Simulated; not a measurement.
Records of electronic-structure calculations.

```
F-GaN-H chair monolayer in a perpendicular field
1.0
     3.24749    0.00000    0.00000
    -1.62375    2.81241    0.00000
     0.00000    0.00000   21.42853
H N Ga F
1 1 1 1
Direct
  0.66667 0.33333 0.42000
  0.66667 0.33333 0.46786
  0.33333 0.66667 0.49912
  0.33333 0.66667 0.58000
# method: plane-wave DFT, PBE-D3(BJ), built-in PAW (and 1 further level or step)
# program: unnamed code
# settings of one run: cutoff 420 eV, 18×18×1 k-mesh, smearing width 0.02585 eV, 1 layers, stack F-GaN-H chair monolayer
# cost: 4 runs, 2.5 min in all on 2 threads of Arm Neoverse N1, shared host (the runs of this entry)
# notes: The program’s warnings: xc potential rough in thin density. Semilocal functionals give gaps that are too small, and excitons are not included. Spin-orbit coupling is left out.
# gap without field: 2.34 eV
# ionisation energy, upper face: 11.0 eV
# electron affinity, upper face: 8.66 eV
# step between the vacuum levels: 7.27 eV
# equivalent conductor thickness, atoms held: 3.37 Å
```

[Logs are printed without paths, hosts, clocks, repeated set-up lines and the standing remarks that a program may print on its own settings, such as how far it seeks lower states.]

[Hosts, paths, dates, database ids (printed as entryN), source tags and the programs' standing remarks are cut or masked in the printed files.]

[Maps of the electrostatic potential energy from the program leave out the sawtooth potential of an applied field or a dipole correction, so their vacuum need not be flat; planar profiles and work functions include it.]
